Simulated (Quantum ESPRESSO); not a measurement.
# 1T-BiTeBr, 1 layer, stepped through biaxial strain, part 9 of 10

Wanted: a table for 1T-BiTeBr, 1 layer against biaxial strain, and what can be fitted to it.

Quantum ESPRESSO 7.5; plane-wave DFT, PBE, GBRV ultrasoft pseudopotentials.

So far. Step 9 (Relaxation with pw.x, -3 %): The relaxation lowers the energy by 8 meV an atom. Step 12 (Relaxing the ions, 3 %): The relaxation lowers the energy by 7 meV an atom.

### 15. Relaxing the ions, 4 %

Level of this step: plane-wave DFT, PBE, GBRV ultrasoft pseudopotentials (Quantum ESPRESSO 7.5).

File m8.relax.in:

```
&control
  prefix = 'm8.relax'
  outdir = './out'
  pseudo_dir = './pseudo'
  nstep = 40
  forc_conv_thr = 0.0003
  calculation = 'relax'
  tstress = .true.
/
&system
  ibrav = 0
  nat = 3
  ntyp = 3
  ecutwfc = 50
  ecutrho = 250
  occupations = 'smearing'
  smearing = 'fd'
  degauss = 0.002
/
&electrons
  conv_thr = 1e-09
  mixing_beta = 0.4
  electron_maxstep = 120
  mixing_mode = 'plain'
/
&ions
/
ATOMIC_SPECIES
  Br  79.9040  br_pbe_v1.4.uspp.F.UPF
  Bi  208.9804  bi_pbe_v1.uspp.F.UPF
  Te  127.6000  te_pbe_v1.uspp.F.UPF
CELL_PARAMETERS angstrom
  4.51722222640000 0.00000000000000 0.00000000000000
  -2.25861111320000 3.91202920264000 0.00000000000000
  0.00000000000000 0.00000000000000 18.11082310000000
ATOMIC_POSITIONS crystal
  Br  0.666666666700 0.333333333300 0.399134818900
  Bi  0.000000000000 0.000000000000 0.499599541000
  Te  0.333333333300 0.666666666700 0.596225239300
K_POINTS automatic
  12 12 1 0 0 0
```

Started as:

```console
> OMP_NUM_THREADS=1 mpirun -n 4 pw.x -nk 4 -in m8.relax.in > m8.relax.out
```

Log:

```text
[banner, memory and clock lines left out]
Program PWSCF v.7.5 starts
[...]
Message from routine setup:
[...]
number of electrons       =        28.00
     number of Kohn-Sham states=           18
     kinetic-energy cutoff     =      50.0000  Ry
     charge density cutoff     =     250.0000  Ry
[...]
number of k points=    19  Fermi-Dirac smearing, width (Ry)=  0.0020
[...]
Dense  grid:   144341 G-vectors     FFT dimensions: (  45,  45, 180)
[...]
negative rho (up, down):  4.583E-02 0.000E+00
     Starting wfcs are   17 randomized atomic wfcs +    1 random wfcs
[...]
negative rho (up, down):  4.346E-02 0.000E+00
[...]
estimated scf accuracy    <       0.36386482 Ry
[...]
negative rho (up, down):  4.376E-02 0.000E+00
[...]
estimated scf accuracy    <       0.40274395 Ry
[...]
negative rho (up, down):  4.371E-02 0.000E+00
[...]
estimated scf accuracy    <       0.14393395 Ry
[...]
negative rho (up, down):  4.369E-02 0.000E+00
[...]
estimated scf accuracy    <       0.00673019 Ry
[...]
negative rho (up, down):  4.389E-02 0.000E+00
[...]
estimated scf accuracy    <       0.00071935 Ry
[...]
negative rho (up, down):  4.389E-02 0.000E+00
[...]
estimated scf accuracy    <       0.00025434 Ry
[...]
negative rho (up, down):  4.390E-02 0.000E+00
[...]
estimated scf accuracy    <       0.00003713 Ry
[...]
negative rho (up, down):  4.390E-02 0.000E+00
[...]
estimated scf accuracy    <       0.00001496 Ry
[...]
negative rho (up, down):  4.390E-02 0.000E+00
[...]
estimated scf accuracy    <       0.00000120 Ry
[...]
negative rho (up, down):  4.390E-02 0.000E+00
[...]
estimated scf accuracy    <       0.00000033 Ry
[...]
negative rho (up, down):  4.390E-02 0.000E+00
[...]
estimated scf accuracy    <       0.00000005 Ry
[...]
negative rho (up, down):  4.390E-02 0.000E+00
[...]
estimated scf accuracy    <          4.7E-09 Ry
[...]
negative rho (up, down):  4.390E-02 0.000E+00
[...]
estimated scf accuracy    <          1.1E-09 Ry
[...]
negative rho (up, down):  4.390E-02 0.000E+00
[...]
the Fermi energy is    -1.8982 ev
!    total energy              =    -258.72371350 Ry
     estimated scf accuracy    <          1.3E-10 Ry
     smearing contrib. (-TS)   =      -0.00000000 Ry
     internal energy E=F+TS    =    -258.72371350 Ry
[...]
one-electron contribution =    -561.94357525 Ry
     hartree contribution      =     286.51954140 Ry
     xc contribution           =    -105.01327037 Ry
     ewald contribution        =     121.71359071 Ry
     convergence has been achieved in  14 iterations
     negative rho (up, down):  4.390E-02 0.000E+00
[...]
Total force =     0.022669     Total SCF correction =     0.000032
[...]
negative rho (up, down):  4.390E-02 0.000E+00
[...]
negative rho (up, down):  4.403E-02 0.000E+00
[...]
negative rho (up, down):  4.402E-02 0.000E+00
[...]
estimated scf accuracy    <       0.00001506 Ry
[...]
negative rho (up, down):  4.402E-02 0.000E+00
[...]
estimated scf accuracy    <       0.00004913 Ry
[...]
negative rho (up, down):  4.401E-02 0.000E+00
[...]
estimated scf accuracy    <       0.00000095 Ry
[...]
negative rho (up, down):  4.401E-02 0.000E+00
[...]
estimated scf accuracy    <       0.00000015 Ry
[...]
negative rho (up, down):  4.401E-02 0.000E+00
[...]
estimated scf accuracy    <       0.00000001 Ry
[...]
negative rho (up, down):  4.401E-02 0.000E+00
[...]
estimated scf accuracy    <          1.8E-09 Ry
[...]
negative rho (up, down):  4.401E-02 0.000E+00
[...]
the Fermi energy is    -1.9128 ev
!    total energy              =    -258.72419334 Ry
     estimated scf accuracy    <          1.6E-10 Ry
     smearing contrib. (-TS)   =      -0.00000000 Ry
     internal energy E=F+TS    =    -258.72419334 Ry
[...]
one-electron contribution =    -562.97354757 Ry
     hartree contribution      =     287.03425943 Ry
     xc contribution           =    -105.01867047 Ry
     ewald contribution        =     122.23376527 Ry
     convergence has been achieved in   7 iterations
     negative rho (up, down):  4.401E-02 0.000E+00
[...]
Total force =     0.019739     Total SCF correction =     0.000025
[...]
negative rho (up, down):  4.401E-02 0.000E+00
[...]
WARNING: bfgs curvature condition failed, Theta= 0.922
[...]
negative rho (up, down):  4.406E-02 0.000E+00
[...]
negative rho (up, down):  4.406E-02 0.000E+00
[...]
estimated scf accuracy    <       0.00001598 Ry
[...]
negative rho (up, down):  4.406E-02 0.000E+00
[...]
estimated scf accuracy    <       0.00004528 Ry
[...]
negative rho (up, down):  4.405E-02 0.000E+00
[...]
estimated scf accuracy    <       0.00000134 Ry
[...]
negative rho (up, down):  4.405E-02 0.000E+00
[...]
estimated scf accuracy    <       0.00000019 Ry
[...]
negative rho (up, down):  4.405E-02 0.000E+00
[...]
estimated scf accuracy    <       0.00000002 Ry
[...]
negative rho (up, down):  4.405E-02 0.000E+00
[...]
estimated scf accuracy    <          2.1E-09 Ry
[...]
negative rho (up, down):  4.405E-02 0.000E+00
[...]
estimated scf accuracy    <          1.9E-10 Ry
[...]
negative rho (up, down):  4.405E-02 0.000E+00
[...]
the Fermi energy is    -1.9273 ev
!    total energy              =    -258.72465480 Ry
     estimated scf accuracy    <          2.0E-11 Ry
     smearing contrib. (-TS)   =      -0.00000000 Ry
     internal energy E=F+TS    =    -258.72465480 Ry
[...]
one-electron contribution =    -564.16505715 Ry
     hartree contribution      =     287.63019399 Ry
     xc contribution           =    -105.02473101 Ry
     ewald contribution        =     122.83493937 Ry
     convergence has been achieved in   8 iterations
     negative rho (up, down):  4.405E-02 0.000E+00
[...]
Total force =     0.016769     Total SCF correction =     0.000008
[...]
negative rho (up, down):  4.405E-02 0.000E+00
[...]
negative rho (up, down):  4.405E-02 0.000E+00
[...]
negative rho (up, down):  4.404E-02 0.000E+00
[...]
estimated scf accuracy    <       0.00003080 Ry
[...]
negative rho (up, down):  4.404E-02 0.000E+00
[...]
estimated scf accuracy    <       0.00006709 Ry
[...]
negative rho (up, down):  4.404E-02 0.000E+00
[...]
estimated scf accuracy    <       0.00000375 Ry
[...]
negative rho (up, down):  4.404E-02 0.000E+00
[...]
estimated scf accuracy    <       0.00000125 Ry
[...]
negative rho (up, down):  4.399E-02 0.000E+00
[...]
estimated scf accuracy    <       0.00000010 Ry
[...]
negative rho (up, down):  4.399E-02 0.000E+00
[...]
estimated scf accuracy    <       0.00000002 Ry
[...]
negative rho (up, down):  4.399E-02 0.000E+00
[...]
estimated scf accuracy    <          9.6E-10 Ry
[...]
negative rho (up, down):  4.399E-02 0.000E+00
[...]
estimated scf accuracy    <          9.5E-11 Ry
[...]
negative rho (up, down):  4.399E-02 0.000E+00
[...]
the Fermi energy is    -1.9704 ev
!    total energy              =    -258.72579688 Ry
     estimated scf accuracy    <          1.3E-11 Ry
     smearing contrib. (-TS)   =      -0.00000000 Ry
     internal energy E=F+TS    =    -258.72579688 Ry
[...]
one-electron contribution =    -569.03569909 Ry
     hartree contribution      =     290.06933514 Ry
     xc contribution           =    -105.04835470 Ry
     ewald contribution        =     125.28892178 Ry
     convergence has been achieved in   9 iterations
     negative rho (up, down):  4.399E-02 0.000E+00
[...]
Total force =     0.008546     Total SCF correction =     0.000008
[...]
negative rho (up, down):  4.399E-02 0.000E+00
[...]
negative rho (up, down):  4.404E-02 0.000E+00
[...]
negative rho (up, down):  4.404E-02 0.000E+00
[...]
estimated scf accuracy    <       0.00006152 Ry
[...]
negative rho (up, down):  4.404E-02 0.000E+00
[...]
estimated scf accuracy    <       0.00005855 Ry
[...]
negative rho (up, down):  4.404E-02 0.000E+00
[...]
estimated scf accuracy    <       0.00001815 Ry
[...]
negative rho (up, down):  4.405E-02 0.000E+00
[...]
estimated scf accuracy    <       0.00000167 Ry
[...]
negative rho (up, down):  4.405E-02 0.000E+00
[...]
estimated scf accuracy    <       0.00000010 Ry
[...]
negative rho (up, down):  4.405E-02 0.000E+00
[...]
estimated scf accuracy    <       0.00000001 Ry
[...]
negative rho (up, down):  4.405E-02 0.000E+00
[...]
estimated scf accuracy    <          9.5E-10 Ry
[...]
negative rho (up, down):  4.405E-02 0.000E+00
[...]
estimated scf accuracy    <          1.5E-10 Ry
[...]
negative rho (up, down):  4.405E-02 0.000E+00
[...]
the Fermi energy is    -1.9891 ev
!    total energy              =    -258.72605614 Ry
     estimated scf accuracy    <          2.8E-11 Ry
     smearing contrib. (-TS)   =      -0.00000000 Ry
     internal energy E=F+TS    =    -258.72605614 Ry
[...]
one-electron contribution =    -572.36007990 Ry
     hartree contribution      =     291.73653540 Ry
     xc contribution           =    -105.06364088 Ry
     ewald contribution        =     126.96112924 Ry
     convergence has been achieved in   9 iterations
     negative rho (up, down):  4.405E-02 0.000E+00
[...]
Total force =     0.007644     Total SCF correction =     0.000013
[...]
negative rho (up, down):  4.405E-02 0.000E+00
[...]
negative rho (up, down):  4.409E-02 0.000E+00
[...]
negative rho (up, down):  4.411E-02 0.000E+00
[...]
estimated scf accuracy    <       0.00000506 Ry
[...]
negative rho (up, down):  4.411E-02 0.000E+00
[...]
estimated scf accuracy    <       0.00001064 Ry
[...]
negative rho (up, down):  4.411E-02 0.000E+00
[...]
estimated scf accuracy    <       0.00000064 Ry
[...]
negative rho (up, down):  4.412E-02 0.000E+00
[...]
estimated scf accuracy    <       0.00000006 Ry
[...]
negative rho (up, down):  4.412E-02 0.000E+00
[...]
estimated scf accuracy    <          4.2E-09 Ry
[...]
negative rho (up, down):  4.412E-02 0.000E+00
[...]
estimated scf accuracy    <          5.4E-10 Ry
[...]
negative rho (up, down):  4.412E-02 0.000E+00
[...]
estimated scf accuracy    <          5.0E-11 Ry
[...]
negative rho (up, down):  4.412E-02 0.000E+00
[...]
the Fermi energy is    -1.9855 ev
!    total energy              =    -258.72611127 Ry
     estimated scf accuracy    <          1.1E-11 Ry
     smearing contrib. (-TS)   =      -0.00000000 Ry
     internal energy E=F+TS    =    -258.72611127 Ry
[...]
one-electron contribution =    -572.99509898 Ry
     hartree contribution      =     292.05685939 Ry
     xc contribution           =    -105.06584636 Ry
     ewald contribution        =     127.27797468 Ry
     convergence has been achieved in   8 iterations
     negative rho (up, down):  4.412E-02 0.000E+00
[...]
Total force =     0.006370     Total SCF correction =     0.000006
[...]
negative rho (up, down):  4.412E-02 0.000E+00
[...]
negative rho (up, down):  4.402E-02 0.000E+00
[...]
negative rho (up, down):  4.404E-02 0.000E+00
[...]
estimated scf accuracy    <       0.00001814 Ry
[...]
negative rho (up, down):  4.405E-02 0.000E+00
[...]
estimated scf accuracy    <       0.00006021 Ry
[...]
negative rho (up, down):  4.406E-02 0.000E+00
[...]
estimated scf accuracy    <       0.00000052 Ry
[...]
negative rho (up, down):  4.407E-02 0.000E+00
[...]
estimated scf accuracy    <       0.00000009 Ry
[...]
negative rho (up, down):  4.407E-02 0.000E+00
[...]
estimated scf accuracy    <          5.8E-09 Ry
[...]
negative rho (up, down):  4.407E-02 0.000E+00
[...]
estimated scf accuracy    <          6.7E-10 Ry
[...]
negative rho (up, down):  4.407E-02 0.000E+00
[...]
estimated scf accuracy    <          6.1E-11 Ry
[...]
negative rho (up, down):  4.407E-02 0.000E+00
[...]
the Fermi energy is    -1.9745 ev
!    total energy              =    -258.72617846 Ry
     estimated scf accuracy    <          9.1E-12 Ry
     smearing contrib. (-TS)   =      -0.00000000 Ry
     internal energy E=F+TS    =    -258.72617846 Ry
[...]
one-electron contribution =    -573.55068786 Ry
     hartree contribution      =     292.33918669 Ry
     xc contribution           =    -105.06698879 Ry
     ewald contribution        =     127.55231151 Ry
     convergence has been achieved in   8 iterations
     negative rho (up, down):  4.407E-02 0.000E+00
[...]
Total force =     0.003385     Total SCF correction =     0.000005
[...]
negative rho (up, down):  4.407E-02 0.000E+00
[...]
negative rho (up, down):  4.372E-02 0.000E+00
[...]
negative rho (up, down):  4.374E-02 0.000E+00
[...]
estimated scf accuracy    <       0.00002014 Ry
[...]
negative rho (up, down):  4.375E-02 0.000E+00
[...]
estimated scf accuracy    <       0.00007377 Ry
[...]
negative rho (up, down):  4.375E-02 0.000E+00
[...]
estimated scf accuracy    <       0.00000032 Ry
[...]
negative rho (up, down):  4.377E-02 0.000E+00
[...]
estimated scf accuracy    <       0.00000007 Ry
[...]
negative rho (up, down):  4.377E-02 0.000E+00
[...]
estimated scf accuracy    <          6.2E-09 Ry
[...]
negative rho (up, down):  4.377E-02 0.000E+00
[...]
estimated scf accuracy    <          6.5E-10 Ry
[...]
negative rho (up, down):  4.377E-02 0.000E+00
[...]
estimated scf accuracy    <          6.3E-11 Ry
[...]
negative rho (up, down):  4.377E-02 0.000E+00
[...]
estimated scf accuracy    <          1.2E-11 Ry
[...]
negative rho (up, down):  4.377E-02 0.000E+00
[...]
the Fermi energy is    -1.9619 ev
!    total energy              =    -258.72620200 Ry
     estimated scf accuracy    <          1.5E-12 Ry
     smearing contrib. (-TS)   =      -0.00000000 Ry
     internal energy E=F+TS    =    -258.72620200 Ry
[...]
one-electron contribution =    -573.81270059 Ry
     hartree contribution      =     292.47422478 Ry
     xc contribution           =    -105.06678449 Ry
     ewald contribution        =     127.67905830 Ry
     convergence has been achieved in   9 iterations
     negative rho (up, down):  4.377E-02 0.000E+00
[...]
Total force =     0.000196     Total SCF correction =     0.000006
[...]
negative rho (up, down):  4.377E-02 0.000E+00
[...]
```

Run time: 3.9 min. Hardware: 4 MPI ranks of Arm Neoverse V2, shared host; peak memory 0.97 GiB.

Relaxation path:

| step | energy less that of the first step (eV) | largest force (eV/Å) |
| --- | --- | --- |
| 1 | 0.0000 | 0.4679 |
| 2 | -0.0065 | 0.3992 |
| 3 | -0.0128 | 0.3262 |
| 4 | -0.0205 | 0.2427 |
| 5 | -0.0283 | 0.1782 |
| 6 | -0.0319 | 0.1599 |
| 7 | -0.0326 | 0.1337 |
| 8 | -0.0335 | 0.0704 |
| 9 | -0.0339 | 0.0041 |

The atoms that moved most (Å):

```
atom     dx     dy      dz  length
 Br1  0.000  0.000   0.090   0.090
 Te3  0.000  0.000  -0.086   0.086
```

The relaxed structure:

```
CELL_PARAMETERS angstrom
4.51722 0.00000 0.00000
-2.25861 3.91203 0.00000
0.00000 0.00000 18.11082
ATOMIC_POSITIONS crystal
Br 0.66667 0.33333 0.40412
Bi 0.00000 0.00000 0.49935
Te 0.33333 0.66667 0.59149
```

The relaxation lowers the energy by 11 meV an atom.

Numbers from this step:

- free energy: -3520.1493 eV
- Fermi energy: -1.962 eV

(Part 9 of 10 ends here.)

[Logs are printed without paths, hosts, clocks, repeated set-up lines and the standing remarks that a program may print on its own settings, such as how far it seeks lower states.]

[Hosts, paths, dates, database ids (printed as entryN), source tags and the programs' standing remarks are cut or masked in the printed files.]

[Maps of the electrostatic potential energy from the unnamed code leave out the sawtooth potential of an applied field or a dipole correction, so their vacuum need not be flat; planar profiles and work functions include it.]
